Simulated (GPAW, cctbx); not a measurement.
# AlN with O on a N site: what bonding does to one electron reflection, worked out

AlN with O on a N site, F-43m (no. 216), a = 8.8388 Å, b = 8.8388 Å, c = 8.8388 Å, α = 90.00°, β = 90.00°, γ = 90.00°.

| atom | mult. | x | y | z |
| --- | --- | --- | --- | --- |
| Al1 | 16 | 0.3703 | 0.1298 | 0.6298 |
| Al2 | 16 | 0.3750 | 0.8750 | 0.8750 |
| O1 | 4 | 0 | 0 | 0 |
| N1 | 24 | 1/4 | 3/4 | 0.9987 |
| N2 | 4 | 1/2 | 0 | 0 |

The cell is our own: AlN with O on a N site, neutral, in a cell of 16 atoms, repeated periodically, so this is a dense ordered array of defects; cell and atoms are relaxed.

A DFT run (GPAW, PBE, 550 eV, 4×4×4 k-points, Fermi–Dirac width 0.1 eV, spin-polarised) gives the static X-ray structure factor of 040 as 133.630 e for the conventional cell; superposed free atoms give 143.101 e. **Problem.** Find the Fourier component V of the crystal potential and the two-beam extinction distance at 300 kV in both cases.

## Step 1: Geometry

The cell volume is Ω = 690.52 Å³ and d(040) = 2.2097 Å, so g = 1/d = 0.4526 Å⁻¹.

## Step 2: The nuclei

Electrons feel nuclei as well as electrons, so the nuclear charges are summed with the same phases.

Phase sums Σ exp(2πi h·x), turned so that the total is real and positive: Al +31.886, O -4.000, N -27.996. Then F_Z = 13 × (+31.886) + 8 × (-4.000) + 7 × (-27.996) = 186.55 e. The electron term has the same sign for this reflection.

## Step 3: Mott–Bethe

Poisson's equation, term by term, gives V = (e/4πε₀)(F_Z − F)/(πΩg²), with e/4πε₀ = 14.3996 V Å.

The prefactor is 14.3996 × 2.2097²/(π × 690.52) = 0.03241 V per electron. Free atoms: (186.55 − 143.101) × 0.03241 = 1.408 V. Crystal: (186.55 − 133.630) × 0.03241 = 1.715 V. F changes by -6.62 % and V by +21.8 %: the same 9.47 e is measured against F_Z − F = 43.4 e in place of F = 143.1 e.

## Step 4: Extinction distance

In the two-beam case ξ = 1/(λU) with U = 2γm₀eV/h², that is ξ = 150.41 V Å²/(γλV).

At 300 kV, λ = 0.01969 Å and γ = 1.5871. Free atoms: ξ = 3419 Å. Crystal: ξ = 2807 Å. The thickness fringes go as sin²(πt/ξ), so the two patterns slip by a quarter of a period when t|1/ξ₁ − 1/ξ₀| = 1/4, at t ≈ 392 nm. Thermal motion, absorption and many-beam coupling, left out here, change a real pattern.

## Step 5: Answer

V(040) is 1.72 V against 1.41 V, and ξ is 2807 against 3419 Å. Limits: static atoms, two beams.

Run times and hardware (Al8N7O), on shared hosts:

| program | run | level | atoms | k-mesh | cutoff | hardware | wall time |
| --- | --- | --- | --- | --- | --- | --- | --- |
| GPAW | relaxation | PBE, spin-polarised | 16 | 3×3×3 | 900 eV | 8 MPI ranks of Arm Neoverse V2 | 3.6 min |
| GPAW | SCF and density | PBE, spin-polarised | 16 | 4×4×4 | 550 eV | 8 MPI ranks of Arm Neoverse V2 | 26 s |
| cctbx | structure factors | – | – | – | – | 1 thread of Arm Neoverse V2 | 0.35 s |

Each time is that of one step. Some steps read the files of earlier runs, which need not all be listed here.
